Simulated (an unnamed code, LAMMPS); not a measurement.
# Site preference of N in place of O in glassy 67P2O5-20BaO-13Al2O3 (mol %) (86 atoms), part 2 of 4

Aim: make N in place of O at several sites of glassy 67P2O5-20BaO-13Al2O3 (mol %) (86 atoms), relax each, and compare their energies.

unnamed code; Kohn-Sham DFT, PBE, PAW (set soft_1), plane waves.

The cell: 20 P, 3 Ba, 4 Al and 59 O. The quench rate of 20 K/ps is orders of magnitude faster than experiment. The starting topology of bonds comes from the classical model. Only the Γ point is sampled, in a cell whose shortest periodic width is 11 Å. Spin–orbit coupling is left out.

So far. Step 2 (Single point at the start): The r.m.s. force at the start is 1.2 eV/Å. Step 3 (Relaxation): The relaxation converged after 23 steps, 9.03 eV below its start, with a largest force component of 0.043 eV/Å.

## Step 4: Single point at the relaxed geometry

The electronic structure is read at the final geometry, in a run of its own.

Contents of input.yaml:

```yaml
crystal:
  lattice:
    - [10.77141, 0.0, 0.0]
    - [0.0, 10.77141, 0.0]
    - [0.0, 0.0, 10.77141]
  atoms:
    - { symbol: P, position: [0.08688, 0.69043, 0.23217] }
    - { symbol: P, position: [0.82882, 0.09473, 0.78136] }
    - { symbol: P, position: [0.238, 0.9614, 0.44283] }
    - { symbol: P, position: [0.13438, 0.19509, 0.0367] }
    - { symbol: P, position: [0.20227, 0.96705, 0.88229] }
    - { symbol: P, position: [0.00504, 0.35483, 0.44124] }
    [... 74 atom lines left out ...]
    - { symbol: O, position: [0.92734, 0.94247, 0.10962] }
    - { symbol: O, position: [0.82638, 0.24081, 0.77015] }
    - { symbol: O, position: [0.98972, 0.61948, 0.16218] }
    - { symbol: O, position: [0.70022, 0.04183, 0.75963] }
    - { symbol: O, position: [0.17078, 0.63487, 0.59251] }
    - { symbol: O, position: [0.93058, 0.05182, 0.69554] }
kpoints:
  mp_grid: { grid: [1, 1, 1] }
hamiltonian:
  xc: pbe
  pseudopotentials: { kind: paw, paw: { folder: soft_1 } }
scf:
  occupations: { method: fixed }
output:
  forces: true
  stress: true
  populations: true
  dos:
    method: { smearing: { sigma: 0.15 } }
    de: 0.1
    projected: { site_lists: { Al: [Al], Ba: [Ba], O: [O], P: [P] } }
  eigenvalues: true
  write_density: true
  write_potential: true
  volumetric_format: npy
```

Command:

```
$ dft run input.yaml --threads 4 --pin off --max-ram 8192MiB --backend cpu --events-out ev --progress --plain --runs-dir out
```

Numbers of over 12 decimals in the logs are rounded to 6 here.

What it wrote:

```text
[...]
Crystal: 86 atoms, lattice volume = 1249.734 Å³
Basis set: ecut = 420 eV, 24303 PW (Γ), exchange–correlation on 144×144×144 points (8 copies of the dense FFT grid, shifted against one another)
Bands: 334, of which v1, the nominal top of the filled ones, is band 248 counted from 1 (247 counted from 0)
Symmetry: 1 space group operations
[...]
k-points: 1
[...]
SCF iter   1: F=—  HF=-68694.471036 eV  |F-HF|=—  |Δ(HF+E_count)|=         —  Δρ=1.11e-1  dr2=1.78e2  ethr=3.10e-3  ⟨swp⟩=8.0  Hψ=1349  notcnv=0  defer=84
[...]
SCF iter  13: F=-68640.371569 eV  HF=-68640.371569 eV  |F-HF|=7.17e-9  |Δ(HF+E_count)|=   3.12e-8  Δρ=1.11e-6  dr2=1.42e-8  ethr=2.02e-11  ⟨swp⟩=34.0  Hψ=4571  notcnv=0
SCF 1 converged in 13 iterations: F = -68640.371569 eV  dr2 = 1.42e-8
[...]
SCF converged after 13 iterations
Free energy (F): -68640.371569 eV
[...]
Internal energy: -68640.371569 eV  (E = F + TS)
E sigma→0 (E₀):  -68640.371569 eV
Fermi energy:    3.267811 eV
[...]
--- Forces (eV/Å), atoms counted from 1 ---
  atom   1  P      0.00188220    -0.02206582     0.00293733
  atom   2  P     -0.00343817    -0.00077242     0.01302999
  atom   3  P     -0.02127763    -0.01499854     0.00084533
  atom   4  P     -0.01039590    -0.00663653     0.00468915
  atom   5  P      0.00457647    -0.00272078     0.00969496
  atom   6  P      0.00626445    -0.00368856     0.01493839
  atom   7  P     -0.00767853    -0.01646212    -0.01924400
  atom   8  P     -0.00908851     0.00416926     0.00684342
  atom   9  P      0.00133718    -0.04174075    -0.01803271
  atom  10  P      0.00420032     0.00949826    -0.02191706
  atom  11  P     -0.00092145     0.01538883    -0.02195461
  atom  12  P     -0.00078672     0.00454377    -0.00041698
  atom  13  P     -0.00885168     0.00058787     0.01033880
  atom  14  P      0.01933340     0.00879166     0.00310730
[...]
atom  85  O     -0.00148837    -0.00568307    -0.01046528
  atom  86  O     -0.00692406     0.00377256    -0.00628835
  max |Σ_I F_I| component: 3.06e-5 eV/Å
--- Stress (GPa, compression-positive) ---
        0.842309      -0.478010      -1.284955
       -0.478012       0.850932       1.126129
       -1.284955       1.126130       0.995421
  P = ⅓ Tr σ = 0.8962 GPa (8.962 kbar)
--- Band table (eV) ---
[...]
--- Löwdin populations: 86 sites ---
  site symbol       q [e]
     0      P      2.8800
     1      P      2.8373
     2      P      2.9050
[...]
85      O      6.7580
  spilling = 0.016724 (of n_electrons = 496.000000)
```

Wall time 28 s (4 threads of Arm Neoverse V1, shared host); peak memory 1.5 GiB; 1.8 min of CPU time.

Numbers from this run:

```yaml
free_energy: -68640.3716 eV
free_energy_per_atom: -798.1439 eV/atom
scf_cycles: 13
pressure: 0.8962 GPa
r_m_s_force_component: 0.00993 eV/Å
longest_force: 0.04584 eV/Å
fermi_energy: 3.268 eV
spacing_of_highest_filled_and_lowest_empty_level: 3.999 eV
spilling_of_the_projection: 0.01672
```

Löwdin charges by element and coordination (they lack the spilled electrons, 0.096 e an atom on average):

| element | coordination | atoms | mean charge (e) | spread | least | most |
| --- | --- | --- | --- | --- | --- | --- |
| Al | all | 4 | 1.37 | 0.0475 | 1.32 | 1.42 |
| Al | 4 | 2 | 1.42 | 7.0e-4 | 1.42 | 1.42 |
| Al | 5 | 2 | 1.32 | 0.0086 | 1.32 | 1.33 |
| Ba | all | 3 | 1.82 | 0.015 | 1.80 | 1.84 |
| Ba | 5 | 1 | 1.82 | 0 | 1.82 | 1.82 |
| Ba | 6 | 1 | 1.84 | 0 | 1.84 | 1.84 |
| Ba | 7 | 1 | 1.80 | 0 | 1.80 | 1.80 |
| O | all | 59 | -0.761 | 0.0656 | -0.899 | -0.663 |
| O | 1 | 6 | -0.753 | 0.0338 | -0.795 | -0.7 |
| O | 2 | 49 | -0.756 | 0.0653 | -0.899 | -0.663 |
| O | 3 | 4 | -0.835 | 0.0603 | -0.895 | -0.745 |
| P | all | 20 | 2.11 | 0.0369 | 2.04 | 2.18 |

Density of states as counts of states in windows of 1 eV (from the Fermi level), total and the larger projections:

| from (eV) | to (eV) | total | O p | P p | O s |
| --- | --- | --- | --- | --- | --- |
| -10 | -9 | 12.7 | 8.1 | 2.4 | 0.7 |
| -9 | -8 | 16.0 | 10.9 | 2.8 | 0.7 |
| -8 | -7 | 15.5 | 10.6 | 2.2 | 1.2 |
| -7 | -6 | 22.8 | 16.1 | 2.9 | 2.4 |
| -6 | -5 | 37.5 | 28.7 | 3.4 | 3.4 |
| -5 | -4 | 46.6 | 39.5 | 2.5 | 2.5 |
| -4 | -3 | 53.7 | 48.4 | 1.8 | 1.5 |
| -3 | -2 | 59.2 | 54.9 | 1.7 | 0.9 |
| -2 | -1 | 49.9 | 47.0 | 1.3 | 0.4 |
| -1 | 0 | 14.7 | 14.0 | 0.3 | 0.1 |
| 0 | 1 | 1.7 | 1.7 | 0.0 | 0.0 |
| 1 | 3 | 0.0 | 0.0 | 0.0 | 0.0 |
| 3 | 4 | 1.0 | 0.1 | 0.0 | 0.2 |
| 4 | 5 | 3.4 | 0.2 | 0.1 | 0.3 |

With fixed occupations the program's Fermi level is the highest filled level; weight inside the gap is the broadening of levels at its edges.

Between -26 and -10 eV lie 164 more states.

The levels nearest the highest filled one (over half full), pooled over k-points and spins:

| level less the highest filled one (eV) | occupation |
| --- | --- |
| -0.685 | 2 |
| -0.513 | 2 |
| -0.370 | 2 |
| -0.368 | 2 |
| -0.0274 | 2 |
| 0 | 2 |
| 4.00 | 0 |
| 4.79 | 0 |
| 5.09 | 0 |
| 5.21 | 0 |
| 5.30 | 0 |
| 5.38 | 0 |

Valence density in the ab plane at fractional z = 0.446, with atoms of P and Al and O within 0.2 Å of it. It is the smooth field of the valence electrons, not physical close to the nuclei.

Ten steps, logarithmic in the rise over the least value, from '_' (0.0 e/Å³) to '@' (7.3 e/Å³), each cell a mean:
```
....::--====--::====--::..______________::==**##**==::::::..
__....----======++**++--..______________::==++++==--......__
____....::--==++##%%%%++--..____________..::------::..______
________....--++%%@@@@**--..______________::------::..______
____________::==**%%##++::______________..--++****==::..____
______________..------::..______________::==##@@@@**--..____
________________......__________________::==##@@@@**--..____
____..::::::::....________....::::::..__..--++****==::______
__..::--====----------::::::--======::..__..::::::..________
__..::==++======++**##++====++**++==--..____________________
__..::--======++##@@@@##**==--++++==::..__________..::::::..
....::==++====++##@@@@##++==--====--..__________..--==++++--
----==****++==--==++++======++**++--::__________::==##%%##++
====++####**--::..::::::::==**%%##++::..________::==##%%##**
--==++****==::..________::==**%%##++--::......__..--==****++
::======--::..__________..::==**++==::..............::--==--
++++==--..________________..::::--::......::::........::--==
======::..__________________..::--::....::----==--......::--
------::__________________..--++++++==::--++**##**--......::
......__________..::::....--++%%@@%%++----++##%%##==::____..
______________::==++++------**@@@@%%**--::==**##**==::..____
__________....--++##**++----==**##**==::..--==++==--::....__
______....::--==++****==--::::------......--==++==----::::..
......::--======++++==--..........______::==++**++==----::::
```
Columns run along a (10.8 Å), rows up along b (10.8 Å). Atoms in or near the plane, at fractional coordinates: P at (0.24, 0.96), P at (0.01, 0.35), P at (0.47, 0.53), Al at (0.64, 0.28), O at (0.32, 0.85), O at (0.54, 0.15), O at (0.33, 0.54), O at (0.78, 0.74).

Electrostatic potential energy in the ab plane at fractional z = 0.446, with atoms of P and Al and O within 0.2 Å of it. With pseudopotentials it is smooth inside the atoms' cores, unlike the true potential.

Ten even steps from '0' (-43 eV) to '9' (11 eV), each cell a mean:
```
999972000389999999999853688999
999984001489999999999876889999
999987542137999999999988889999
999999973016999999999988889999
999999996458999999999975689999
999999999999999999999841169999
999999999999999999999841169999
999988899999999999999986799999
999865578999888889999999999999
998620036557632478999999999999
998610023002300048999999999999
998742254113300048999999998789
888656788778743478999999984237
456436899999885248999999994234
004668999999995237777899998630
003799999999998776665789999730
136899999999999876897589999862
788999999999999976897688999987
999999999999999866666754799999
999999999999997313788732499999
999999999888886102799864689999
999999987458887546999876578999
999998766568888899999863257899
999985212689999999999864468899
```
Columns run along a (10.8 Å; values clipped at the 3rd and 97th percentile), rows up along b (10.8 Å). Atoms in or near the plane, at fractional coordinates: P at (0.24, 0.96), P at (0.01, 0.35), P at (0.47, 0.53), Al at (0.64, 0.28), O at (0.32, 0.85), O at (0.54, 0.15), O at (0.33, 0.54), O at (0.78, 0.74).

Between filled and empty levels lie 4.00 eV (at Γ alone); a semilocal functional tends to put such gaps too low. In a disordered cell it changes from sample to sample, and tail or defect levels can set it. Mean Löwdin charges: Al +1.37, Ba +1.82, O -0.76, P +2.11 e (they miss 1.7 % of the electrons, so they add up to more than the cell's charge).

[end of part 2 of 4]

[Logs are printed without paths, hosts, clocks, repeated set-up lines and the standing remarks that a program may print on its own settings, such as how far it seeks lower states.]

[Hosts, paths, dates, database ids (printed as entryN), source tags and the programs' standing remarks are cut or masked in the printed files.]
